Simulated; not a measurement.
# λ, α²F and ρ(T) of TiFe in the B2 ordering, part 2 of 4

Each step names its level of theory.

So far. Step 2 (Rough relaxation): The largest force is now zero by symmetry and the largest stress component 0.018 GPa. Step 3 (Relaxation): The largest force is now zero by symmetry and the largest stress component 0.0012 GPa, small enough for phonons. The relaxed cell has a = 2.915 Å (conventional setting).

### 4. Phonons: q 2×2×2, k 6×6×6

Level of this step: DFT PBEsol, scalar-relativistic, plane waves, PAW.

Before any scattering is computed, the phonons show whether the structure is a minimum.

File input.yaml:

```yaml
crystal:
  lattice:
    - [2.9152784521, 0.0, 0.0]
    - [0.0, 2.9152784521, 0.0]
    - [0.0, 0.0, 2.9152784521]
  atoms:
    - { symbol: Fe, position: [0.0, 0.0, 0.0] }
    - { symbol: Ti, position: [0.5, 0.5, 0.5] }
kpoints:
  mp_grid: { grid: [6, 6, 6] }
hamiltonian:
  xc: pbesol
scf:
  occupations: { method: methfessel_paxton, width: 0.2 }
output:
  eigenvalues: true
phonons:
  method: dfpt
  qmesh: [2, 2, 2]
  temperatures: { t_max: 1000, t_step: 50 }
  qpath:
    path:
      - [[0.0, 0.0, 0.0], [0.0, 0.5, 0.0], [0.5, 0.5, 0.0], [0.0, 0.0, 0.0], [0.5, 0.5, 0.5], [0.0, 0.5, 0.0]]
      - [[0.5, 0.5, 0.5], [0.5, 0.5, 0.0]]
    npoints: 10
```

On the command line:

```sh
dft run input.yaml --threads 4 --pin off --max-ram 8192MiB --backend cpu --events-out ev --progress --plain --runs-dir out
```

Numbers of over 12 decimals in the logs are rounded to 6 here.

Output:

```text
[...]
Crystal: 2 atoms, lattice volume = 24.777 Å³
Basis set: ecut = 420 eV, 461 PW (Γ), exchange–correlation on 40×40×40 points (8 copies of the dense FFT grid, shifted against one another)
Bands: 18, of which v1, the nominal top of the filled ones, is band 14 counted from 1 (13 counted from 0)
Symmetry: 48 space group operations
k-points: 20 of 216
[...]
SCF iter   1: F=—  HF=-6923.672637 eV  |F-HF|=—  |Δ(HF+E_count)|=         —  Δρ=3.00e-2  dr2=1.89e-1  ethr=1.77e-3  ⟨swp⟩=4.8  Hψ=2896  notcnv=0
automatic band count: the SCF goes on with 22 bands, as 18 were too few: they end inside the smearing window of the response
[...]
SCF iter   2: F=—  HF=-6923.661753 eV  |F-HF|=—  |Δ(HF+E_count)|=   1.09e-2  S|Δr|=    0.00e0  Δρ=1.52e-2  dr2=5.28e-2  ethr=6.75e-4  ⟨swp⟩=1.1  Hψ=601  notcnv=0
[...]
SCF iter   9: F=-6923.658344 eV  HF=-6923.658344 eV  |F-HF|=1.82e-12  |Δ(HF+E_count)|=  1.82e-12  S|Δr|=    0.00e0  Δρ=1.51e-8  dr2=5.09e-14  ethr=1.00e-12  ⟨swp⟩=7.6  Hψ=1738  notcnv=0
SCF 1 converged in 9 iterations: F = -6923.658344 eV  dr2 = 5.09e-14
[...]
SCF iter   3: F=-6923.658344 eV  HF=-6923.658344 eV  |F-HF|=8.19e-12  |Δ(HF+E_count)|=  9.09e-13  S|Δr|=    0.00e0  Δρ=1.91e-7  dr2=9.44e-12  ethr=1.00e-12  ⟨swp⟩=1.1  Hψ=812  notcnv=0
SCF 2 converged in 3 iterations: F = -6923.658344 eV  dr2 = 9.44e-12
phonons: the bands overlap, so this run is a metal and interpolates without the dipole-dipole term. If the crystal is really an insulator or semiconductor, its LO-TO splitting is missing
NSCF: frozen V_eff on 20 k-points
[...]
DFPT response loops at q = (0, 0, 0) (fractional): preconditioner auto → Kerker (q_TF=auto, 2.784 Å⁻¹) (partly filled bands, converged f_vac=0.000); β = 1.00, the filter's whole step (`scf.mixing.beta` (0.50) is not read by the response loops under this deck's `scf.mixing.preconditioner`; to damp them name `kerker` or `kerker_dos`, under which they read `scf.mixing.beta`, and type it under 1.00, their step now; both keys bind the ground state too); Broyden in place of MSR1
[...]
SCF converged after 9 iterations
Stability not checked: this state was not tested for a lower state beside it, because cold or Methfessel-Paxton smearing, or corrected tetrahedra, fill the levels in a way that the test cannot read (fill_not_monotonic; see scf.lower_state_search)
Free energy (F): -6923.658344 eV
[...]
Internal energy: -6923.656196 eV  (E = F + TS)
E sigma→0 (E₀):  -6923.657807 eV
Entropy (-TS):   -0.002147 eV (-1.074 meV/atom)
Fermi energy:    18.140680 eV
Step filling:    the computed levels leave a gap of 0.0102 eV = 0.1 smearing widths at the electron count; against every level under it full and every level over it empty, smearing changes F+E_penalty+E_count by -3.448 meV and its σ→0 estimate by -2.911 meV
[...]
--- Band table (eV; the first three rows and the last of 20) ---
  k-point 0: bands = [... 10 lower, 14.1429, 17.0699, 17.0699, 17.0699, 19.4573, 19.4573, 21.5155, 21.5155, ... 4 higher]
  k-point 1: bands = [... 10 lower, 14.4381, 17.0326, 17.0326, 17.1970, 19.0947, 19.5779, 20.7524, 20.7524, ... 4 higher]
  k-point 2: bands = [... 10 lower, 15.1851, 16.9985, 16.9985, 17.4861, 18.1629, 19.5314, 19.5751, 19.5751, ... 4 higher]
  k-point 19: bands = [... 10 lower, 15.9179, 16.1157, 16.1157, 16.1157, 18.1926, 18.1926, 21.8405, 21.8405, ... 4 higher]
--- Phonons (Γ-DFPT): 2 representative perturbations + reference (Σ response iterations 6) ---
  ASR residual: 1.203e-5 → 0.000e0 eV/Å²; symmetrization residual: 1.151e-6 eV/Å²
  ASR residual per site (eV/Å²): 4.83e-6 1.20e-5
  Γ frequencies (cm⁻¹): 0.00 0.00 0.00 240.30 240.30 240.30
--- Phonons (arbitrary-q DFPT): 4 irreducible q on the 2×2×2 mesh ---
  q = [0.0000, 0.0000, 0.0000] (star 1, of the zone-centre solve; hermiticity 4.21e-7, symmetrization 3.83e-12): -0.00 -0.00 0.00 240.30 240.30 240.30
  q = [0.0000, 0.0000, -0.5000] (star 3, 4 solved perturbations in 208 linear systems a pass and spin channel, the states on 64 of 216 k-point pairs; hermiticity 1.70e-8, symmetrization 3.26e-9): 145.85 145.85 205.40 205.40 272.06 390.90
[...]
q = [-0.5000, -0.5000, -0.5000] (star 1, 2 solved perturbations on 40 of 216 k-point pairs; hermiticity 1.87e-9, symmetrization 9.37e-10): 253.66 253.66 253.66 298.23 298.23 298.23
  sum rule: each row above includes the acoustic sum rule's correction from the zone centre's row sums; it moved no ω² by more than (0.26 cm⁻¹)²
  mesh force constants: q→R imaginary residual 7.20e-18; ASR residual 1.203e-5 → 0.000e0 eV/Å²; symmetrization residual 1.243e-14 eV/Å²
  interpolated dispersion: 62 rows × 6 modes
  density of states and harmonic sums: on the 22×22×22 q-mesh, interpolated from the force constants of a 2×2×2 supercell (no non-analytic term)
  largest difference from the sums on the solved wave vectors: F 4.65e-2 eV, S 7.88e-5 and C_V 3.23e-5 eV/K
  zero-point energy: 0.087806 eV/cell   skipped modes (ω ≤ 0): 3   left out of the sums: 4.70e-5 of the cell's modes: C_V's classical limit lies that fraction below 3 k_B per atom; for a crystal, a wire or a layer, F and S can be off by more, and a phonons.interpolated_qmesh denser along its periods is the remedy for the sampling
```

It took 10 s on 4 threads of Arm Neoverse V1, shared host; peak memory 0.49 GiB.

This step gave:

* zero point energy: 0.08781 eV/cell
* share of imaginary modes in the plain interpolation between solved wavevectors: 0
* highest frequency, solved or plainly interpolated: 390.9 cm⁻¹
* Debye temperature (second moment): 451 K

Solved on the 2×2×2 mesh alone; all other wavevectors are interpolated. Phonon branches along the path, in cm⁻¹:

| point | branch 1 | branch 2 | branch 3 | branch 4 | branch 5 | branch 6 |
| --- | --- | --- | --- | --- | --- | --- |
| Γ | 0 | 0 | 0 | 240 | 240 | 240 |
| halfway | 98 | 98 | 205 | 226 | 226 | 317 |
| X | 146 | 146 | 205 | 205 | 272 | 391 |
| halfway | 154 | 205 | 225 | 227 | 272 | 353 |
| M | 161 | 205 | 238 | 238 | 316 | 316 |
| halfway | 125 | 196 | 218 | 222 | 277 | 296 |
| Γ | 0 | 0 | 0 | 240 | 240 | 240 |
| halfway | 206 | 206 | 228 | 257 | 276 | 276 |
| R | 254 | 254 | 254 | 298 | 298 | 298 |
| halfway | 225 | 226 | 230 | 240 | 269 | 331 |
| X | 146 | 146 | 205 | 205 | 272 | 391 |
| jump to R | 254 | 254 | 254 | 298 | 298 | 298 |
| halfway | 231 | 240 | 245 | 245 | 308 | 308 |
| M | 161 | 205 | 238 | 238 | 316 | 316 |

The phonon branches as a text plot (rows in cm⁻¹):

```
    383 |      ****                                    ***
    366 |     *    *                                  *
    350 |                                            *
    334 |    *      **                              *
    318 |   *         *****                        *          ***
    301 |            **  *****              *******       ****
    285 |           *      ****          ****    **
    269 |  *   *****          **       ****       ******** *
    252 | *   *                **   *****   ********      ****
    236 |*** *      *********  ******    ***      ***       *****
    220 |   ***   **      *****         ***         ***       *
    204 |   *  ************  *         **            * ***    ***
    187 |         *           *        *              *
    171 |                     *      **                *       **
    155 |        **********    *                        *
    138 |  *   ***         **  *     **                  *
    122 |     *              *      *
    106 |    *                * *   *
     90 | * *                  **
     73 |
     57 |  *                    ** *
     41 |**
     24 |*                       *
      8 |                         *
         Γ      X      M          Γ            R        X|R     M
```

Lowest modes at the softest wavevector of the mesh. Modes at q = (0.500, 0.000, 0.000), with each element's share of the kinetic energy:

| mode | frequency (cm⁻¹) | Fe % | Ti % |
| --- | --- | --- | --- |
| 1 | 145.9 | 0 | 100 |
| 2 | 145.9 | 0 | 100 |
| 3 | 205.4 | 100 | 0 |
| 4 | 205.4 | 100 | 0 |
| 5 | 272.1 | 100 | 0 |
| 6 | 390.9 | 0 | 100 |

Displacements in mode 2 (145.9 cm⁻¹), the largest set to 1, in the home cell (x, y, z of the real part, then of the imaginary part):
```
Fe1  0.00  0.00  0.00  0.00  0.00  0.00
Ti2  0.00  0.84  1.00  0.00 -0.09  0.08
```

Displacements in mode 6 (390.9 cm⁻¹), the largest set to 1, in the home cell:
```
Fe1 0.00 0.00 0.00
Ti2 1.00 0.00 0.00
```

Among the solved wavevectors the lowest mode, translations apart, is 146 cm⁻¹, so these are real on this k mesh.

### 5. Electron–phonon run: q 2×2×2, k 6×6×6, scattering 8×8×8

A first run on coarse meshes.

input.yaml: that of step 4 with these lines changed.

```diff
@@ -25 +25,5 @@
     npoints: 10
+  electrical_resistivity:
+    mesh: [8, 8, 8]
+    temperatures: [20.0, 50.0, 77.0, 100.0, 150.0, 200.0, 300.0, 400.0, 600.0, 800.0]
+  electron_occupations: "off"
```

Output:

```text
[...]
Crystal: 2 atoms, lattice volume = 24.777 Å³
Basis set: ecut = 420 eV, 461 PW (Γ), exchange–correlation on 40×40×40 points (8 copies of the dense FFT grid, shifted against one another)
Bands: 18, of which v1, the nominal top of the filled ones, is band 14 counted from 1 (13 counted from 0)
Symmetry: 48 space group operations
k-points: 20 of 216
[...]
SCF iter   1: F=—  HF=-6923.672637 eV  |F-HF|=—  |Δ(HF+E_count)|=         —  Δρ=3.00e-2  dr2=1.89e-1  ethr=1.77e-3  ⟨swp⟩=4.8  Hψ=2896  notcnv=0
[...]
SCF iter   9: F=-6923.658344 eV  HF=-6923.658344 eV  |F-HF|=1.82e-12  |Δ(HF+E_count)|=  1.82e-12  S|Δr|=    0.00e0  Δρ=1.51e-8  dr2=5.09e-14  ethr=1.00e-12  ⟨swp⟩=7.6  Hψ=1738  notcnv=0
SCF 1 converged in 9 iterations: F = -6923.658344 eV  dr2 = 5.09e-14
[...]
SCF iter   3: F=-6923.658344 eV  HF=-6923.658344 eV  |F-HF|=8.19e-12  |Δ(HF+E_count)|=  9.09e-13  S|Δr|=    0.00e0  Δρ=1.91e-7  dr2=9.44e-12  ethr=1.00e-12  ⟨swp⟩=1.1  Hψ=812  notcnv=0
SCF 2 converged in 3 iterations: F = -6923.658344 eV  dr2 = 9.44e-12
[...]
Bands: 22, of which v1, the nominal top of the filled ones, is band 14 counted from 1 (13 counted from 0)
SCF iter   1: F=—  HF=-6923.672637 eV  |F-HF|=—  |Δ(HF+E_count)|=         —  Δρ=3.00e-2  dr2=1.89e-1  ethr=1.77e-3  ⟨swp⟩=4.8  Hψ=1613  notcnv=0
[...]
SCF iter   9: F=-6923.658344 eV  HF=-6923.658344 eV  |F-HF|=1.82e-12  |Δ(HF+E_count)|=  1.82e-12  S|Δr|=    0.00e0  Δρ=1.47e-8  dr2=5.04e-14  ethr=1.00e-12  ⟨swp⟩=2.0  Hψ=805  notcnv=0
SCF 3 converged in 9 iterations: F = -6923.658344 eV  dr2 = 5.04e-14
[...]
SCF converged after 9 iterations
[...]
Free energy (F): -6923.658344 eV
[...]
Internal energy: -6923.656196 eV  (E = F + TS)
E sigma→0 (E₀):  -6923.657807 eV
Entropy (-TS):   -0.002147 eV (-1.074 meV/atom)
Fermi energy:    18.140680 eV
[...]
--- Band table (eV; the first three rows and the last of 20) ---
  k-point 0: bands = [... 10 lower, 14.1429, 17.0699, 17.0699, 17.0699, 19.4573, 19.4573, 21.5155, 21.5155, ... 4 higher]
  k-point 1: bands = [... 10 lower, 14.4381, 17.0326, 17.0326, 17.1970, 19.0947, 19.5779, 20.7524, 20.7524, ... 4 higher]
  k-point 2: bands = [... 10 lower, 15.1851, 16.9985, 16.9985, 17.4861, 18.1629, 19.5314, 19.5751, 19.5751, ... 4 higher]
  k-point 19: bands = [... 10 lower, 15.9179, 16.1157, 16.1157, 16.1157, 18.1926, 18.1926, 21.8405, 21.8405, ... 4 higher]
[...]
ASR residual: 7.417e-6 → 0.000e0 eV/Å²; symmetrization residual: 7.967e-8 eV/Å²
  ASR residual per site (eV/Å²): 7.42e-6 6.84e-6
  Γ frequencies (cm⁻¹): 0.00 0.00 0.00 240.30 240.30 240.30
--- Phonons (arbitrary-q DFPT): 4 irreducible q on the 2×2×2 mesh ---
[...]
interpolated dispersion: 62 rows × 6 modes
[...]
--- Electrical resistivity: potentials and phonons of a 2×2×2 supercell ---
  scattering by harmonic phonons alone, with no dipole-dipole term; scattering by other electrons, impurities, surfaces and spin disorder is left out, and so is spin–orbit coupling
  the resistivity is that of a variational response, whose dependence on the energy is improved iteratively
  at the Fermi level of each mesh (of a tensor a third of its trace):
           mesh   spin    states/(eV spin)  plasma energy (eV)         λ      λ_tr    ħω_log (meV)
          8×8×8                     0.9028              3.7204    0.1748    0.3549          28.235
          4×4×4                    10.5400              3.0999    0.1095    2.7622          25.929
  resistivity on the deck's mesh, µΩ·cm:
     T (K)       trace/3  mesh converged            xx            yy            zz    lowest order   relaxation time
     20.00     8.8121e-4              no     8.8122e-4     8.8121e-4     8.8121e-4       7.3921e-3         1.5826e-3
     50.00     1.9880e-1              no     1.9880e-1     1.9880e-1     1.9880e-1       3.9660e-1         2.1693e-1
     77.00      1.0737e0              no      1.0737e0      1.0737e0      1.0737e0        1.8354e0          1.1098e0
    100.00      2.3006e0              no      2.3006e0      2.3006e0      2.3006e0        3.5833e0          2.3435e0
    150.00      5.4892e0              no      5.4892e0      5.4892e0      5.4892e0        7.5536e0          5.5371e0
    200.00      8.3773e0              no      8.3773e0      8.3773e0      8.3773e0        1.1095e1          8.4203e0
    300.00      1.3028e1              no      1.3028e1      1.3028e1      1.3028e1        1.7086e1          1.3065e1
    400.00      1.6872e1              no      1.6872e1      1.6872e1      1.6872e1        2.2393e1          1.6902e1
    600.00      2.3861e1              no      2.3861e1      2.3861e1      2.3861e1        3.2518e1          2.3909e1
    800.00      3.0307e1              no      3.0307e1      3.0307e1      3.0307e1        4.2692e1          3.0385e1
  mean free path at 20 K (of a tensor a third of its trace): 368058 nm by what each carries, 219598 by the Fermi surface alone
  Hall coefficient in a weak field at 20 K (a third of the trace): -1.371e-9 m³/C (how far it moves between the two finest meshes is not known); by each state's relaxation time: -1.557e-9 m³/C; by a constant relaxation time: 5.177e-10 m³/C
[...]
the resistivity times a path that all electrons share, by the Fermi surface of the deck's mesh alone (a third of the trace): 1.935e-15 Ω·m²
  not converged in the mesh (λ; λ_tr; the resistivity at 20 K by 36.94 %; the resistivity at 50 K by 108.39 %; the resistivity at 77 K by 121.28 %; the resistivity at 100 K by 121.31 %; the resistivity at 150 K by 96.67 %; the resistivity at 200 K by 72.86 %; the resistivity at 300 K by 51.12 %; the resistivity at 400 K by 33.08 %; the resistivity at 600 K by 26.35 %; the resistivity at 800 K by 20.83 %): between nei [...]
  vibrations of 8 cells: unjudged by the run; compare a larger repeat
  the changes of the potential over all sites missed a rigid shift's by 0.00 % (the site terms' by 0.02 %)
  between the force constants' wavevectors the phonons are obtained by Fourier interpolation alone: phonons.electron_occupations is off
```

It took 21 s on 4 threads; peak memory 0.52 GiB; 73 s of CPU time.

Numbers from this step:

```yaml
resistivity_at_300_k: 13.03 μΩ cm
coupling_constant_lambda: 0.1748
density_of_states_at_the_fermi_level: 0.9028 states/eV a spin and cell
log_mean_phonon_energy_omega_log: 28.23 meV
transport_coupling_constant_lambda_tr: 0.3549, 0.3549, 0.3549 (xx, yy, zz)
drude_plasma_energy: 3.72, 3.72, 3.72 eV (xx, yy, zz)
resistivity_times_mean_free_path: 19.35, 19.35, 19.35 × 10⁻¹⁶ Ω m² (xx, yy, zz)
second_moment_phonon_energy_omega: 28.99 meV, from the broadened α²F curve
coupling_lambda_by_branch: 0.0441, 0.0413, 0.0377, 0.0237, 0.0125, 0.0154 (branches by rank of frequency)
```

Resistivity, by row:

| T (K) | ρ_xx (μΩ cm) | ρ_yy | ρ_zz | ρ by Ziman's lowest order, mean | ρ by relaxation times, mean | within 2 % of the coarser mesh |
| --- | --- | --- | --- | --- | --- | --- |
| 20 | 8.81e-4 | 8.81e-4 | 8.81e-4 | 0.007392 | 0.001583 | no |
| 50 | 0.1988 | 0.1988 | 0.1988 | 0.3966 | 0.2169 | no |
| 77 | 1.074 | 1.074 | 1.074 | 1.835 | 1.11 | no |
| 100 | 2.301 | 2.301 | 2.301 | 3.583 | 2.344 | no |
| 150 | 5.489 | 5.489 | 5.489 | 7.554 | 5.537 | no |
| 200 | 8.377 | 8.377 | 8.377 | 11.09 | 8.42 | no |
| 300 | 13.03 | 13.03 | 13.03 | 17.09 | 13.06 | no |
| 400 | 16.87 | 16.87 | 16.87 | 22.39 | 16.9 | no |
| 600 | 23.86 | 23.86 | 23.86 | 32.52 | 23.91 | no |
| 800 | 30.31 | 30.31 | 30.31 | 42.69 | 30.38 | no |

By its own test the run is not converged in the mesh. λ = 0.175 and 13.0 μΩ cm at 300 K. The run's own test puts 51 % between its two finest meshes on the component of the resistivity at 300 K that moves most, so it is not converged. By the run's own test λ moves by 37 % between its two finest scattering meshes.

### 6. Resistivity: q 2×2×2, k 8×8×8, scattering 12×12×12

The next rung changes the k mesh of the density and its response; the scattering mesh, which samples the Fermi surface.

input.yaml: that of step 5 with these lines changed.

```diff
@@ -9,3 +9,3 @@
 kpoints:
-  mp_grid: { grid: [6, 6, 6] }
+  mp_grid: { grid: [8, 8, 8] }
 hamiltonian:
@@ -26,4 +26,3 @@
   electrical_resistivity:
-    mesh: [8, 8, 8]
+    mesh: [12, 12, 12]
     temperatures: [20.0, 50.0, 77.0, 100.0, 150.0, 200.0, 300.0, 400.0, 600.0, 800.0]
-  electron_occupations: "off"
```

Output:

```text
[...]
Crystal: 2 atoms, lattice volume = 24.777 Å³
Basis set: ecut = 420 eV, 461 PW (Γ), exchange–correlation on 40×40×40 points (8 copies of the dense FFT grid, shifted against one another)
Bands: 18, of which v1, the nominal top of the filled ones, is band 14 counted from 1 (13 counted from 0)
Symmetry: 48 space group operations
k-points: 35 of 512
[...]
400.00      1.2439e1              no      1.2439e1      1.2439e1      1.2439e1        1.5359e1          1.2326e1
    600.00      1.8887e1              no      1.8887e1      1.8887e1      1.8887e1        2.3912e1          1.8764e1
    800.00      2.4715e1              no      2.4715e1      2.4715e1      2.4715e1        3.2317e1          2.4612e1
[...]
vibrations of 8 cells: unjudged by the run; compare a larger repeat
[...]
[key lines of the parts left out:]
SCF converged after 7 iterations
Free energy (F): -6923.687389 eV
Fermi energy:    18.207715 eV
```

Elapsed: 38 s, on 4 threads; peak memory 0.64 GiB.

Numbers from this step:

- zero point energy: 0.08898 eV/cell
- highest frequency, solved or plainly interpolated: 389.1 cm⁻¹
- Debye temperature (second moment): 457 K
- resistivity at 300 K: 8.957 μΩ cm
- coupling constant λ: 0.1039
- density of states at the Fermi level: 0.1827 states/eV a spin and cell
- log mean phonon energy ħω_log: 28.06 meV
- transport coupling constant λ_tr: 0.1038, 0.1038, 0.1038 (xx, yy, zz)
- Drude plasma energy: 3.441, 3.441, 3.441 eV (xx, yy, zz)
- resistivity times mean free path: 23.51, 23.51, 23.51 × 10⁻¹⁶ Ω m² (xx, yy, zz)
- second-moment phonon energy ħω₂: 29.79 meV, from the broadened α²F curve
- coupling λ by branch: 0.0219, 0.0109, 0.0125, 0.0206, 0.0215, 0.0165 (branches by rank of frequency)

Some points of the scattering mesh along the symmetry lines, up to three branches each (those of largest λ), at most 39 rows; the frequencies are those of the scattering step, which can differ from the solved and plainly interpolated ones; single rows converge slowly. Mode couplings:

| q1 | q2 | q3 | branch | ħω (meV) | λ_q | half width (meV) |
| --- | --- | --- | --- | --- | --- | --- |
| 0 | 0.3333 | 0 | 3 | 27.85 | 0.0625 | 0.0278 |
| 0 | 0.3333 | 0 | 4 | 27.85 | 0.0625 | 0.0278 |
| 0 | 0.3333 | 0 | 6 | 44.06 | 0.0555 | 0.0619 |
| 0.1667 | 0.5 | 0 | 1 | 19.92 | 0.0461 | 0.0105 |
| 0.1667 | 0.5 | 0 | 2 | 24.69 | 0.0265 | 0.00926 |
| 0.1667 | 0.5 | 0 | 4 | 26.99 | 0.0212 | 0.00886 |
| 0.5 | 0.5 | 0 | 1 | 22.22 | 0.0519 | 0.0147 |
| 0.5 | 0.5 | 0 | 3 | 29.84 | 0.0237 | 0.0121 |
| 0.5 | 0.5 | 0 | 4 | 29.84 | 0.0237 | 0.0121 |
| 0.1667 | 0.1667 | 0 | 3 | 20.72 | 0.0202 | 0.00499 |
| 0.1667 | 0.1667 | 0 | 5 | 33.41 | 0.293 | 0.188 |
| 0.1667 | 0.1667 | 0 | 6 | 34.82 | 0.0151 | 0.0105 |
| 0.25 | 0.25 | 0.25 | 3 | 28.51 | 1.82e-5 | 8.49e-6 |
| 0.25 | 0.25 | 0.25 | 4 | 32.33 | 2.67e-5 | 1.60e-5 |
| 0.25 | 0.25 | 0.25 | 5 | 34.65 | 1.80e-5 | 1.24e-5 |
| 0.4167 | 0.5 | 0.4167 | 3 | 32.2 | 0.0127 | 0.00755 |
| 0.4167 | 0.5 | 0.4167 | 4 | 36.32 | 0.0195 | 0.0148 |
| 0.4167 | 0.5 | 0.4167 | 6 | 37.43 | 0.0112 | 0.00902 |
| 0.0833 | 0.5 | 0.0833 | 1 | 20.88 | 0.0387 | 0.0097 |
| 0.0833 | 0.5 | 0.0833 | 2 | 21.07 | 0.0654 | 0.0167 |
| 0.0833 | 0.5 | 0.0833 | 4 | 26.07 | 0.0203 | 0.00793 |
| 0.5 | 0.5 | 0.3333 | 2 | 31.85 | 0.00725 | 0.00422 |
| 0.5 | 0.5 | 0.3333 | 3 | 31.85 | 0.00725 | 0.00422 |
| 0.5 | 0.5 | 0.3333 | 4 | 33.98 | 0.0134 | 0.00886 |
| 0.5 | 0.5 | 0 | 1 | 22.22 | 0.0519 | 0.0147 |
| 0.5 | 0.5 | 0 | 3 | 29.84 | 0.0237 | 0.0121 |
| 0.5 | 0.5 | 0 | 4 | 29.84 | 0.0237 | 0.0121 |

By its own test the run is not converged in the mesh. λ = 0.104 and 8.96 μΩ cm at 300 K, against 0.175 and 13.0 in the run with q 2×2×2, k 6×6×6, scattering 8×8×8 (-40.6 % and -31.3 %). The run's own test puts 69 % between its two finest meshes on the component of the resistivity at 300 K that moves most, more than that change. By the run's own test λ moves by 52 % between its two finest scattering meshes.

(Part 2 of 4 ends here.)

[Logs are printed without paths, hosts, clocks, repeated set-up lines and the standing remarks that a program may print on its own settings, such as how far it seeks lower states.]

[Hosts, paths, dates, database ids (printed as entryN), source tags and the programs' standing remarks are cut or masked in the printed files.]
